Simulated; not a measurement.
# Simulated STM of Fe monolayer on Os(0001), started antiferromagnetic

What would an STM show on Fe monolayer on Os(0001), started antiferromagnetic at several biases?

Main program and level: unnamed code; plane-wave DFT, PBE, built-in PAW, in the first sound run; inputs show where later runs differ.

This is a report of a sequence of runs, with most program output left out.

## (1) Starting point

The cell holds 10 atoms: 8 Os and 2 Fe. Cell: a = 5.480 Å, b = 2.740 Å, c = 25.545 Å, α = 90.0°, β = 90.0°, γ = 60.0°. Vacuum lies along c.

Structure file:

```cif
data_structure
_symmetry_space_group_name_H-M 'P 1'
_symmetry_Int_Tables_number 1
_cell_length_a 5.4800
_cell_length_b 2.7400
_cell_length_c 25.5448
_cell_angle_alpha 90.000
_cell_angle_beta 90.000
_cell_angle_gamma 60.000
_cell_volume 332.17
loop_
_atom_site_label
_atom_site_type_symbol
_atom_site_fract_x
_atom_site_fract_y
_atom_site_fract_z
_atom_site_occupancy
Os1 Os 0.00000 0.00000 0.33275 1
Os2 Os 0.50000 0.00000 0.33275 1
Os3 Os 0.33333 0.66667 0.41743 1
Os4 Os 0.83333 0.66667 0.41743 1
Os5 Os 0.00000 0.00000 0.50212 1
Os6 Os 0.50000 0.00000 0.50212 1
Os7 Os 0.33333 0.66667 0.58680 1
Os8 Os 0.83333 0.66667 0.58680 1
Fe9 Fe 0.00000 0.00000 0.66725 1
Fe10 Fe 0.50000 0.00000 0.66725 1
```

## (2) Relaxation

The structure is relaxed first, because levels and dipoles at a surface follow the positions of the outer atoms.

Input file input.yaml:

```yaml
crystal:
  lattice:
    - [5.48, 0.0, 0.0]
    - [1.37, 2.3729096064, 0.0]
    - [0.0, 0.0, 25.5447585]
  atoms:
    - { symbol: Os, position: [0.0, 0.0, 0.3327492801] }
    - { symbol: Os, position: [0.5, 0.0, 0.3327492801] }
    - { symbol: Os, position: [0.33333333, 0.66666667, 0.4174331889] }
    - { symbol: Os, position: [0.83333333, 0.66666667, 0.4174331889] }
    - { symbol: Os, position: [0.0, 0.0, 0.5021170977] }
    - { symbol: Os, position: [0.5, 0.0, 0.5021170977] }
    - { symbol: Os, position: [0.33333333, 0.66666667, 0.5868010066] }
    - { symbol: Os, position: [0.83333333, 0.66666667, 0.5868010066] }
    - { symbol: Fe, position: [0.0, 0.0, 0.6672507199], spin: 3.0 }
    - { symbol: Fe, position: [0.5, 0.0, 0.6672507199], spin: -3.0 }
magnetization:
  spin_polarized: true
kpoints:
  mp_grid: { grid: [6, 12, 1] }
hamiltonian:
  xc: pbe
scf:
  occupations: { method: fermi_dirac, width: 0.1 }
  convergence: { dr2_threshold: 1.0e-08 }
efield:
  axis: 3
  dipole_correction: true
  ramp_position: 0.97
  ramp_width: 0.06
relax:
  f_tol: 0.015
  max_steps: 90
  constraints: [{ sites: [0, 1, 2, 3] }]
output:
  write_potential: true
  write_density: true
  volumetric_format: npy
```

Run with:

```
dft run input.yaml --threads 4 --pin off --max-ram 6144MiB --backend cpu --events-out ev --progress --plain --runs-dir out
```

Wall time 2.8 min (4 threads of Intel Xeon Platinum 8375C at 2.90GHz (Ice Lake), shared host); peak memory 1.9 GiB; 11 min of CPU time.

Step by step:

| step | energy less that of the first step (eV) | largest force component (eV/Å) |
| --- | --- | --- |
| 1 | 0.0000 | 0.6500 |
| 2 | -0.0287 | 0.1109 |
| 3 | -0.0363 | 0.0614 |
| 4 | -0.0370 | 0.0078 |

Forces are held to the 2 operations that the run works with; a distortion that breaks them can't arise in this run.

The atoms that moved most (Å):

| atom | dx | dy | dz | length |
| --- | --- | --- | --- | --- |
| Os8 | -0.004 | 0.003 | 0.038 | 0.039 |
| Os7 | -0.004 | 0.003 | 0.038 | 0.039 |
| Fe10 | -0.008 | 0.005 | -0.028 | 0.029 |
| Fe9 | -0.008 | 0.005 | -0.028 | 0.029 |
| Os6 | 0.001 | 0.000 | 0.008 | 0.008 |
| Os5 | 0.001 | 0.000 | 0.008 | 0.008 |

The relaxed structure:

```cif
data_structure
_symmetry_space_group_name_H-M 'P 1'
_symmetry_Int_Tables_number 1
_cell_length_a 5.4800
_cell_length_b 2.7400
_cell_length_c 25.5448
_cell_angle_alpha 90.000
_cell_angle_beta 90.000
_cell_angle_gamma 60.000
_cell_volume 332.17
loop_
_atom_site_label
_atom_site_type_symbol
_atom_site_fract_x
_atom_site_fract_y
_atom_site_fract_z
_atom_site_occupancy
Os1 Os 0.00000 0.00000 0.33275 1
Os2 Os 0.50000 0.00000 0.33275 1
Os3 Os 0.33333 0.66667 0.41743 1
Os4 Os 0.83333 0.66667 0.41743 1
Os5 Os 0.00018 0.99982 0.50244 1
Os6 Os 0.50018 0.99982 0.50244 1
Os7 Os 0.33224 0.66776 0.58830 1
Os8 Os 0.83224 0.66776 0.58830 1
Fe9 Fe 0.99798 0.00202 0.66617 1
Fe10 Fe 0.49798 0.00202 0.66617 1
```

This step gave:

```
energy at zero smearing        : -100032.5087 eV
work function, upper face      : 4.707 eV
work function, lower face      : 5.355 eV
dipole along the normal        : 0.04658 e·Å
step between the vacuum levels : -0.6482 eV
```

Site moment by atom:

| atom | site moment (μB) |
| --- | --- |
| Os1 | 0.04 |
| Os2 | -0.04 |
| Os3 | 0.03 |
| Os4 | -0.03 |
| Os5 | 0.04 |
| Os6 | -0.04 |
| Os7 | 0.02 |
| Os8 | -0.02 |
| Fe9 | 2.51 |
| Fe10 | -2.51 |

The relaxation took 4 steps and lowered the energy by 0.037 eV; the largest force on the free atoms ends at 0.0078 eV/Å.

The work function of the upper face is 4.71 eV.

## (3) Images and spectra

This step: plane-wave DFT, PBE, built-in PAW; Tersoff-Hamann images.

In the Tersoff-Hamann model the current follows the density of the states between the Fermi level and the bias, at the tip's place. That density is a faint tail, so the mesh is dense, empty bands are added and converged tightly, and narrow windows give the spectrum.

Input file input.yaml:

```yaml
crystal:
  lattice:
    - [5.48, 0.0, 0.0]
    - [1.37, 2.3729096064, 0.0]
    - [0.0, 0.0, 25.5447585]
  atoms:
    - { symbol: Os, position: [0.0, 0.0, 0.3327492801] }
    - { symbol: Os, position: [0.5, 0.0, 0.3327492801] }
    - { symbol: Os, position: [0.33333333, 0.66666667, 0.4174331889] }
    - { symbol: Os, position: [0.83333333, 0.66666667, 0.4174331889] }
    - { symbol: Os, position: [0.0001817838, -0.0001817838, 0.5024438991] }
    - { symbol: Os, position: [0.5001817806, -0.0001817806, 0.5024438992] }
    - { symbol: Os, position: [0.3322409748, 0.6677590252, 0.5882965166] }
    - { symbol: Os, position: [0.8322409949, 0.6677590051, 0.5882965193] }
    - { symbol: Fe, position: [-0.0020154175, 0.0020154175, 0.6661706228], spin: 3.0 }
    - { symbol: Fe, position: [0.4979845802, 0.0020154198, 0.6661706125], spin: -3.0 }
magnetization:
  spin_polarized: true
kpoints:
  mp_grid: { grid: [12, 24, 1] }
hamiltonian:
  xc: pbe
scf:
  occupations: { method: fermi_dirac, width: 0.05 }
  convergence: { dr2_threshold: 1.0e-09 }
  n_extra_bands: 22
efield:
  axis: 3
  dipole_correction: true
  ramp_position: 0.97
  ramp_width: 0.06
output:
  band_densities:
    - { e_range: [-0.05, 0] }
    - { e_range: [-0.4, 0] }
    - { e_range: [-1.2, 0] }
    - { e_range: [0, 0.05] }
    - { e_range: [0, 0.4] }
    - { e_range: [0, 1.2] }
    - { e_range: [-2.0, -1.8] }
    - { e_range: [-1.8, -1.6] }
    - { e_range: [-1.6, -1.4] }
    - { e_range: [-1.4, -1.2] }
    - { e_range: [-1.2, -1.0] }
    - { e_range: [-1.0, -0.8] }
    - { e_range: [-0.8, -0.6] }
    - { e_range: [-0.6, -0.4] }
    - { e_range: [-0.4, -0.2] }
    - { e_range: [-0.2, 0.0] }
    - { e_range: [0.0, 0.2] }
    - { e_range: [0.2, 0.4] }
    - { e_range: [0.4, 0.6] }
    - { e_range: [0.6, 0.8] }
    - { e_range: [0.8, 1.0] }
    - { e_range: [1.0, 1.2] }
    - { e_range: [1.2, 1.4] }
    - { e_range: [1.4, 1.6] }
    - { e_range: [1.6, 1.8] }
    - { e_range: [1.8, 2.0] }
  band_residual_tolerance: 0.0001
  dos: { projected: true, e_range: [-5, 4] }
  write_potential: true
  write_density: true
  volumetric_format: npy
```

Wall time 5.1 min (4 threads); peak memory 5.4 GiB.

Numbers from this step:

| Quantity | Value |
| --- | --- |
| energy at zero smearing | -100032.5227 eV |
| work function, upper face | 4.695 eV |
| work function, lower face | 5.349 eV |
| dipole along the normal | 0.04699 e·Å |
| decay constant at -0.05 V | 1.370 Å⁻¹ |
| decay constant at -0.4 V | 1.121 Å⁻¹ |
| decay constant at -1.2 V | 1.186 Å⁻¹ |
| decay constant at +0.05 V | 1.293 Å⁻¹ |
| decay constant at +0.4 V | 1.075 Å⁻¹ |
| decay constant at +1.2 V | 1.039 Å⁻¹ |
| step between the vacuum levels | -0.6538 eV |

Tip height over the top atom over a1 and a2. Constant current at the density 8.456e-05 e/Å^3, sample bias +0.4 V.

Ten even steps from '0' (3.492 Å) to '9' (3.508 Å):
```
01356653100135665310
11357765311135776531
12367886531236788653
33457888643345788864
43457998754345799875
54457899865445789986
65556899986555689998
75556789987555678998
76555688987655568898
86555568888655556888
76544456787654445678
76543345667654334566
66543333556654333355
55543212345554321234
45543211134554321113
34553210013455321001
13554310001355431000
13455310001345531000
02455431000245543100
01456542000145654200
```
Columns: a1 from 0 to 0.95; rows upwards: a2 from 0 to 0.95.

Tip height over the top atom over a1 and a2. Constant current at the density 8.456e-05 e/Å^3, sample bias +0.4 V, tip polarisation 0.4 along the up spin.

Ten even steps from '_' (3.465 Å) to '@' (3.518 Å):
```
@@@@@@@@%%##++--..____..::==++##%%%%@@@@
@@@@@@@@@@##**==::..__..::--++**##%%@@@@
@@@@@@@@@@%%##++--::....::--++**##%%@@@@
@@@@@@@@@@%%##**==--::::::--++**##%%@@@@
@@@@@@@@@@%%%%**++==--::--==++**##%%@@@@
@@@@@@@@@@%%%%##**++==----==++**##%%@@@@
@@%%%%%%%%%%%%##**++========++**##%%@@@@
%%%%%%%%########****++++==++****##%%@@@@
%%%%##########********++++++**####%%@@@@
%%%%####**************++++****####%%@@@@
%%%%##****++++++++++**********##%%%%@@@@
%%%%##**++========++++++******##%%%%@@@@
@@%%##**++==------====++******##%%%%@@@@
@@%%##**++----::::--==++++****##%%%%@@@@
@@%%##**++--::....::--==++****##%%%%@@@@
@@@@%%##++--::......::--==****##%%%%@@@@
@@@@%%##**==::..____..::==++**##%%%%@@@@
@@@@@@%%**==--..______::--++**##%%%%@@@@
@@@@@@%%##++--..______..--==**##%%%%@@@@
@@@@@@@@##**==::..____..::==**##%%%%@@@@
```
Columns: a1 from 0 to 0.95; rows upwards: a2 from 0 to 0.95.

Tip height over the top atom over a1 and a2. Constant current at the density 3.332e-04 e/Å^3, sample bias +1.2 V, tip polarisation 0.4 along the up spin.

Ten even steps from '0' (3.452 Å) to '9' (3.546 Å):
```
11223567899987543211
11234567899987543211
11234567899987542111
11234567899987542110
01224567899987542100
01124567899987542100
00123567899987542100
00123567899987542100
00123567899987542100
00023567899987543100
00013467899987543100
00013467899987543210
00012467899987543210
00012467899987543210
00112467899987543211
11123467899987543211
11123467899987543211
11123467899987543221
11223467899987543211
11223567899987543211
```
Columns: a1 from 0 to 0.95; rows upwards: a2 from 0 to 0.95.

Tip height over the top atom over a1 and a2. Constant current at the density 1.623e-06 e/Å^3, sample bias -0.05 V, tip polarisation 0.4 along the up spin.

Ten even steps from '_' (3.38 Å) to '@' (3.58 Å):
```
%%##**++==----::..______::--++##%%@@@@@@
%%##**++==----::....____..--++**%%@@@@@@
%%##**++==----::::......::--==**##%%@@@@
%%##**++==------::::::::::--==**##%%@@@@
%%##**++==----------::::----==**##%%%%%%
%%##**++==----------------==++**##%%%%%%
%%##**++==--------========++++**##%%%%%%
%%##**++==--------====++++++****##%%%%%%
%%####++==--------==++++******####%%%%%%
%%%%##**==--------==++****######%%%%%%%%
%%%%##**==----::--==++****##%%%%%%%%%%%%
%%%%##**++--::::::--==**####%%%%@@@@@@%%
%%####**++--::::::--==++**%%%%@@@@@@@@%%
%%####**++--::....::--++**##%%@@@@@@@@@@
%%####**++--::......::==**##%%@@@@@@@@@@
%%##****++--::..__..::--++##%%@@@@@@@@@@
%%##**++==--::..____..::==**%%@@@@@@@@@@
%%##**++==--::..______::--++##%%@@@@@@@@
%%##**++==--::..______..--++**%%@@@@@@@@
%%##**++==--::..________::==**##@@@@@@@@
```
Columns: a1 from 0 to 0.95; rows upwards: a2 from 0 to 0.95.

Density over a1 and a2. Constant height 3.5 Å over the top atom, sample bias -0.4 V, tip polarisation 0.4 along the up spin.

Values in units of 1e-4 e/Å³, 12 rows by 16 columns, each cell a mean:
```
1.0 1.0 1.0 1.0 1.0 0.9 0.9 0.9 0.8 0.8 0.9 0.9 0.9 1.0 1.0 1.0
1.0 1.0 1.0 1.0 1.0 0.9 0.9 0.9 0.8 0.8 0.9 0.9 0.9 1.0 1.0 1.0
1.0 1.0 1.0 1.0 1.0 0.9 0.9 0.9 0.8 0.8 0.9 0.9 0.9 1.0 1.0 1.0
1.0 1.0 1.0 1.0 1.0 0.9 0.9 0.9 0.9 0.9 0.9 0.9 0.9 1.0 1.0 1.0
1.0 1.0 1.0 1.0 1.0 0.9 0.9 0.9 0.9 0.9 0.9 0.9 0.9 1.0 1.0 1.0
1.0 1.0 1.0 1.0 1.0 0.9 0.9 0.9 0.9 0.9 0.9 0.9 0.9 1.0 1.0 1.0
1.0 1.0 1.0 1.0 1.0 0.9 0.9 0.9 0.9 0.9 0.9 0.9 0.9 1.0 1.0 1.0
1.0 1.0 1.0 1.0 0.9 0.9 0.9 0.9 0.9 0.9 0.9 0.9 0.9 1.0 1.0 1.0
1.0 1.0 1.0 1.0 0.9 0.9 0.9 0.9 0.9 0.9 0.9 0.9 1.0 1.0 1.0 1.0
1.0 1.0 1.0 1.0 0.9 0.9 0.9 0.9 0.8 0.9 0.9 0.9 0.9 1.0 1.0 1.0
1.0 1.0 1.0 1.0 1.0 0.9 0.9 0.9 0.8 0.8 0.9 0.9 0.9 1.0 1.0 1.0
1.0 1.0 1.0 1.0 1.0 0.9 0.9 0.9 0.8 0.8 0.9 0.9 0.9 1.0 1.0 1.0
```
Columns: a1 from 0 to 0.95; rows upwards: a2 from 0 to 0.95.

Table of local density of states 4 A over the top atom by energy, zero at the Fermi level; values in e/(Å³ eV):

| energy (eV) | mean over the cell | over the first top atom | over the second top atom | over Fe (atom 9) | over Os (atom 7) |
| --- | --- | --- | --- | --- | --- |
| -1.90 | 5.1e-6 | 4.8e-6 | 4.8e-6 | 4.8e-6 | 5.3e-6 |
| -1.70 | 5.4e-6 | 5.2e-6 | 5.2e-6 | 5.2e-6 | 5.5e-6 |
| -1.50 | 1.1e-5 | 1.1e-5 | 1.1e-5 | 1.1e-5 | 1.1e-5 |
| -1.30 | 8.3e-6 | 8.2e-6 | 8.2e-6 | 8.2e-6 | 8.2e-6 |
| -1.10 | 1.4e-5 | 1.4e-5 | 1.4e-5 | 1.4e-5 | 1.4e-5 |
| -0.90 | 4.6e-5 | 4.6e-5 | 4.6e-5 | 4.6e-5 | 4.6e-5 |
| -0.70 | 6.1e-5 | 6.1e-5 | 6.1e-5 | 6.1e-5 | 6.1e-5 |
| -0.50 | 8.0e-5 | 8.0e-5 | 8.0e-5 | 8.0e-5 | 8.0e-5 |
| -0.30 | 8.3e-5 | 8.3e-5 | 8.3e-5 | 8.3e-5 | 8.3e-5 |
| -0.10 | 7.2e-5 | 7.1e-5 | 7.1e-5 | 7.1e-5 | 7.2e-5 |
| -0.03 | 8.3e-6 | 8.0e-6 | 8.0e-6 | 8.0e-6 | 8.2e-6 |
| 0.03 | 2.3e-5 | 2.1e-5 | 2.1e-5 | 2.1e-5 | 2.4e-5 |
| 0.10 | 1.1e-4 | 1.1e-4 | 1.1e-4 | 1.1e-4 | 1.1e-4 |
| 0.30 | 3.8e-5 | 3.8e-5 | 3.8e-5 | 3.8e-5 | 3.9e-5 |
| 0.50 | 5.6e-5 | 5.6e-5 | 5.6e-5 | 5.6e-5 | 5.6e-5 |
| 0.70 | 4.6e-5 | 4.7e-5 | 4.7e-5 | 4.7e-5 | 4.6e-5 |
| 0.90 | 1.7e-4 | 1.8e-4 | 1.8e-4 | 1.8e-4 | 1.7e-4 |
| 1.10 | 1.7e-4 | 1.8e-4 | 1.8e-4 | 1.8e-4 | 1.7e-4 |
| 1.30 | 1.6e-4 | 1.7e-4 | 1.7e-4 | 1.7e-4 | 1.6e-4 |
| 1.50 | 1.0e-4 | 1.1e-4 | 1.1e-4 | 1.1e-4 | 1.0e-4 |
| 1.70 | 1.3e-4 | 1.3e-4 | 1.3e-4 | 1.3e-4 | 1.3e-4 |
| 1.90 | 1.5e-4 | 1.5e-4 | 1.5e-4 | 1.5e-4 | 1.4e-4 |

Spin polarisation of the vacuum states at 4 A against energy, zero at the Fermi level:

| energy (eV) | mean over the cell | over the first top atom | over the second top atom | over Fe (atom 9) | over Os (atom 7) |
| --- | --- | --- | --- | --- | --- |
| -1.90 | -1.7e-7 | 0.136 | -0.136 | 0.136 | -0.107 |
| -1.70 | 1.0e-6 | -0.0793 | 0.0793 | -0.0793 | -0.0946 |
| -1.50 | 2.6e-7 | 0.179 | -0.179 | 0.179 | -0.0156 |
| -1.30 | 6.7e-7 | 0.285 | -0.285 | 0.285 | -0.0463 |
| -1.10 | 9.1e-7 | 0.312 | -0.312 | 0.312 | -0.144 |
| -0.90 | 8.6e-7 | 0.380 | -0.380 | 0.380 | -0.249 |
| -0.70 | -4.7e-8 | 0.492 | -0.492 | 0.492 | -0.140 |
| -0.50 | -1.1e-7 | 0.354 | -0.354 | 0.354 | -0.165 |
| -0.30 | -7.9e-8 | 0.235 | -0.235 | 0.235 | -0.0729 |
| -0.10 | -6.6e-7 | 0.192 | -0.192 | 0.192 | -0.00792 |
| -0.03 | -1.3e-6 | 0.501 | -0.501 | 0.501 | -0.311 |
| 0.03 | -1.1e-6 | 0.199 | -0.199 | 0.199 | 0.194 |
| 0.10 | 4.8e-7 | 0.0581 | -0.0581 | 0.0581 | -0.00558 |
| 0.30 | 9.4e-7 | 0.215 | -0.215 | 0.215 | -0.0233 |
| 0.50 | -5.7e-8 | 0.113 | -0.113 | 0.113 | 0.0353 |
| 0.70 | -7.3e-7 | -0.0679 | 0.0679 | -0.0679 | 0.139 |
| 0.90 | -3.8e-7 | -0.347 | 0.347 | -0.347 | 0.180 |
| 1.10 | 5.9e-8 | -0.348 | 0.348 | -0.348 | 0.132 |
| 1.30 | -3.9e-7 | -0.175 | 0.175 | -0.175 | 0.104 |
| 1.50 | -4.0e-8 | -0.249 | 0.249 | -0.249 | 0.0628 |
| 1.70 | -1.1e-7 | -0.0304 | 0.0304 | -0.0304 | 0.0645 |
| 1.90 | 1.1e-7 | -0.100 | 0.100 | -0.100 | 0.0197 |

States from -1.2 to 0 eV. The planar mean of the window's density by height over the top atom:

| height over the top atom (Å) | planar mean of the window's density (e/Å³) |
| --- | --- |
| 1.50 | 0.0189 |
| 1.75 | 0.0116 |
| 2.00 | 0.00688 |
| 2.25 | 0.00400 |
| 2.50 | 0.00230 |
| 2.75 | 0.00131 |
| 3.00 | 7.4e-4 |
| 3.25 | 4.2e-4 |
| 3.50 | 2.3e-4 |
| 3.75 | 1.3e-4 |
| 4.00 | 7.1e-5 |
| 4.25 | 3.9e-5 |
| 4.50 | 2.2e-5 |
| 4.75 | 1.2e-5 |
| 5.00 | 6.4e-6 |
| 5.25 | 3.5e-6 |
| 5.50 | 1.9e-6 |
| 5.75 | 1.0e-6 |
| 6.00 | 5.7e-7 |
| 6.25 | 3.1e-7 |
| 6.50 | 1.7e-7 |
| 6.75 | 9.3e-8 |
| 7.00 | 5.1e-8 |

Projected DOS per atom over height of the atomic layer and energy from the Fermi level. Layers: Os2 Os2 Os2 Os2 Fe2 from below.

Ten even steps from '0' (0.17 states/eV) to '9' (2.92 states/eV), each cell a mean:
```
00000
00000
00000
11110
25530
34442
33335
32127
32125
31114
31124
31225
31224
32235
53347
84449
43426
34444
22343
22332
33221
23230
```
Columns: height of the atomic layer (Å) from 8.5 to 17.0; rows upwards: energy from the Fermi level (eV) from -4.97 to 3.92.

Spin density in the ca plane at fractional y = 0.000, with atoms of Os and Fe within 0.2 Å of it.

Values in e/Å³, 8 rows by 16 columns, each cell a mean:
```
 0.0  0.0  0.0  0.0  0.0  0.0  0.0  0.0  0.5  1.2  0.0  0.0  0.0  0.0  0.0  0.0
 0.0  0.0  0.0  0.0  0.0  0.0  0.0  0.0  0.0  0.1  0.0  0.0  0.0  0.0  0.0  0.0
 0.0  0.0  0.0  0.0  0.0  0.0  0.0  0.0  0.0 -0.1  0.0  0.0  0.0  0.0  0.0  0.0
 0.0  0.0  0.0  0.0  0.0  0.0  0.0  0.0 -0.9 -2.0 -0.1  0.0  0.0  0.0  0.0  0.0
 0.0  0.0  0.0  0.0  0.0  0.0  0.0  0.0 -0.5 -1.2  0.0  0.0  0.0  0.0  0.0  0.0
 0.0  0.0  0.0  0.0  0.0  0.0  0.0  0.0  0.0 -0.1  0.0  0.0  0.0  0.0  0.0  0.0
 0.0  0.0  0.0  0.0  0.0  0.0  0.0  0.0  0.0  0.1  0.0  0.0  0.0  0.0  0.0  0.0
 0.0  0.0  0.0  0.0  0.0  0.0  0.0  0.0  0.9  2.0  0.1  0.0  0.0  0.0  0.0  0.0
```
Columns run along c (16.0 Å, from fractional 0.31 to 0.94 of the cell), rows up along a (5.5 Å). Atoms in or near the plane, at fractional coordinates: Os at (0.33, 0.00), Os at (0.33, 0.50), Os at (0.50, 0.00), Os at (0.50, 0.50), Fe at (0.67, 0.00), Fe at (0.67, 0.50).

[end of part 1 of 2]

[Logs are printed without paths, hosts, clocks, repeated set-up lines and the standing remarks that a program may print on its own settings, such as how far it seeks lower states.]

[Hosts, paths, dates, database ids (printed as entryN), source tags and the programs' standing remarks are cut or masked in the printed files.]
